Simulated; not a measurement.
# Re(0001) + 4 layers Pt(111) / 4.0 Å vacuum / Re(0001): current against voltage, part 2 of 2

Wanted: I(V), the biased transmission and the potential profile of Re(0001) + 4 layers Pt(111) / 4.0 Å vacuum / Re(0001).

unnamed code; plane-wave DFT, PBE, PAW files; density and current solved under bias between two reservoirs (Landauer), atoms on ideal sites; PAW set soft_1.

So far: The starting structure; Current against voltage.

### Step 2. Current against voltage (continued)

ELF in the ca plane at fractional y = 0.667, with atoms of Re and Pt within 0.2 Å of it. It is the smooth field of the valence electrons, not physical close to the nuclei.

Ten even steps from '0' (0.14) to '9' (0.70), each cell a mean:
```
54224333342145213333323345422234531112211124
55224333342245313433333345422234531112211124
33233244223233233234312333321123321134431123
22342699624322343489832222210112212257763111
34543988943543452797961222100011211367774111
34543988943543452797961222100011211367774112
22442699724422343599831222210112212257763111
22233244223222233245312233311123321234532122
```
Columns run along c (16.0 Å, from fractional 0.31 to 0.54 of the cell), rows up along a (2.8 Å). Atoms in or near the plane, at fractional coordinates: Re at (0.35, 0.33), Re at (0.41, 0.33), Pt at (0.50, 0.33).

Electrostatic potential energy in the ca plane at fractional y = 0.667, with atoms of Re and Pt within 0.2 Å of it. With pseudopotentials it is smooth inside the atoms' cores, unlike the true potential.

Ten even steps from '0' (-54 eV) to '9' (23 eV), each cell a mean:
```
89865689998999975579999999988998755789988899
89865689998999975579999999988998755789988899
99877899876689987789999998766789866789866789
99998999731258998899999997411479988898521378
99999998400037999999999986100269999997200158
99999998400037999999999986100269999997200158
99998999621258998999999997311479988998411368
99877899865689987789999998755789877888755689
```
Columns run along c (16.0 Å, from fractional 0.45 to 0.68 of the cell; values clipped at the 3rd and 97th percentile), rows up along a (2.8 Å). Atoms in or near the plane, at fractional coordinates: Pt at (0.50, 0.33), Re at (0.59, 0.33), Re at (0.65, 0.33).

The biased cycles converged, and the potential of a lead differs from one period to the next by at most 125 meV, more than the few hundredths of an eV wanted.

By hand: at 1 V the transmission averages 0.139 per spin between −V/2 and V/2, so I ≈ G0 T V = 7.748×10⁻⁵ S × 0.139 × 1 V = 1.1e-5 A, against 1.1e-5 A from the program's sum.

### Step 3. Differences of the sweep

This step: plane-wave DFT, PBE, PAW files; density and current solved under bias between two reservoirs (Landauer), differences of the sweep; PAW set soft_1.

The dI/dV by differences by bias:

```tsv
bias (V)	dI/dV by differences (G0 a cell)
-0.750	0.0875
-0.250	0.118
0.250	0.134
0.750	0.141
```

Rectification, by row:

```tsv
|V| (V)	I(+V) / |I(-V)|
0.5	1.135
1	1.34
```

### Step 4. The same junction, with changed settings

The same run once more with an input made wrong on purpose.

This step: plane-wave DFT, PBE, PAW files; density and current solved under bias between two reservoirs (Landauer), atoms on ideal sites; changed: accuracy = "many".

Contents of input.yaml:

```yaml
crystal:
  lattice:
    - [2.7608, 0.0, 0.0]
    - [-1.3804, 2.3909229348, 0.0]
    - [0.0, 0.0, 71.6923855848]
  atoms:
    - { symbol: Re, position: [0.3333333333, 0.6666666667, 0.0976393789] }
    - { symbol: Re, position: [0.6666666667, 0.3333333333, 0.1287319417] }
    - { symbol: Re, position: [0.3333333333, 0.6666666667, 0.1598245045] }
    - { symbol: Re, position: [0.6666666667, 0.3333333333, 0.1909170672] }
    - { symbol: Re, position: [0.3333333333, 0.6666666667, 0.22200963] }
    - { symbol: Re, position: [0.6666666667, 0.3333333333, 0.2531021928] }
    - { symbol: Re, position: [0.3333333333, 0.6666666667, 0.2841947556] }
    - { symbol: Re, position: [0.6666666667, 0.3333333333, 0.3152873184] }
    - { symbol: Re, position: [0.3333333333, 0.6666666667, 0.3463798812] }
    - { symbol: Re, position: [0.6666666667, 0.3333333333, 0.377472444] }
    - { symbol: Re, position: [0.3333333333, 0.6666666667, 0.4085650067] }
    - { symbol: Pt, position: [0.6666666667, 0.3333333333, 0.440044113] }
    - { symbol: Pt, position: [0.0, 0.0, 0.4719097628] }
    - { symbol: Pt, position: [0.3333333333, 0.6666666667, 0.5037754127] }
    - { symbol: Pt, position: [0.6666666667, 0.3333333333, 0.5356410625] }
    - { symbol: Re, position: [0.3333333333, 0.6666666667, 0.5914349933] }
    - { symbol: Re, position: [0.6666666667, 0.3333333333, 0.622527556] }
    - { symbol: Re, position: [0.3333333333, 0.6666666667, 0.6536201188] }
    - { symbol: Re, position: [0.6666666667, 0.3333333333, 0.6847126816] }
    - { symbol: Re, position: [0.3333333333, 0.6666666667, 0.7158052444] }
    - { symbol: Re, position: [0.6666666667, 0.3333333333, 0.7468978072] }
    - { symbol: Re, position: [0.3333333333, 0.6666666667, 0.77799037] }
    - { symbol: Re, position: [0.6666666667, 0.3333333333, 0.8090829328] }
    - { symbol: Re, position: [0.3333333333, 0.6666666667, 0.8401754955] }
    - { symbol: Re, position: [0.6666666667, 0.3333333333, 0.8712680583] }
    - { symbol: Re, position: [0.3333333333, 0.6666666667, 0.9023606211] }
kpoints:
  mp_grid: { grid: [8, 8, 1] }
hamiltonian:
  xc: pbe
  pseudopotentials: { kind: paw, paw: { folder: soft_1 } }
scf:
  occupations: { method: fermi_dirac, width: 0.1 }
  max_iter: 80
output:
  current_voltage:
    leads: [[4, 6], [19, 21]]
    bias: [0.5, -0.5, 1.0, -1.0]
    kmesh: [24, 24]
    de: 0.036
    electrode_ends: [14, 15]
  write_potential: true
  write_density: true
  volumetric_format: npy
accuracy: many
```

Command:

```bash
> dft run input.yaml --threads 4 --pin off --max-ram 15360MiB --backend cpu --events-out ev --progress --plain --runs-dir out
```

Numbers of over 12 decimals in the logs are rounded to 6 here.

What it wrote:

```text
Error: YAML parse error: error: line 51 column 1: unknown variant `many`, expected one of low, medium, high
  --> <input>:51:1
   |
49 |   write_density: true
50 |   volumetric_format: npy
51 | accuracy: many
   | ^ unknown variant `many`, expected one of low, medium, high
```

The job ended after 0.02 s (4 threads of Arm Neoverse V1, shared host; peak memory 0.023 GiB).

The input was rejected at the start.

The program's message: “Error: YAML parse error: error: line 51 column 1: unknown variant `many`, expected one of low, medium, high”

The change that led to it: accuracy = "many".

### Step 5. What came out

```json
{
  "conductance at 0 V": "1.5e14 S/m²",
  "current density at -1 V": "-1.20e14 A/m²",
  "current density at -0.5 V": "-6.91e13 A/m²",
  "current density at 0.5 V": "7.84e13 A/m²",
  "current density at 1 V": "1.61e14 A/m²",
  "voltage drop at 1 V": "0.890 V"
}
```

**Reading.** The junction passes 1.6e14 A/m² at 1 V and has a conductance of 1.5e14 S/m² at 0 V. With 0.13 G0 per surface cell the junction lies between tunnelling and contact. 89.0 % of the bias falls between the cuts in the two leads at 1 V, the rest at the reservoirs. From 0.5 to 1 V in size, I/V changes by a factor of 1.0 on the positive branch (near linear) and 0.87 on the negative one (near linear). At ±1 V the current is 1.3 times larger when the lower lead has the higher Fermi level, and the half mesh gives the same sense (1.4). The leads' potential fails to repeat by up to 125 meV, more than the few hundredths of an eV wanted. On every other k-point the current differs by up to 13 % (at 0.5 V), so the mesh isn't converged. Spin-orbit coupling is left out, which matters for Pt and Re. Pt(111) is compressed by 0.44 % in plane to fit Re(0001), at its own atomic volume.

[Logs are printed without paths, hosts, clocks, repeated set-up lines and the standing remarks that a program may print on its own settings, such as how far it seeks lower states.]

[Hosts, paths, dates, database ids (printed as entryN), source tags and the programs' standing remarks are cut or masked in the printed files.]
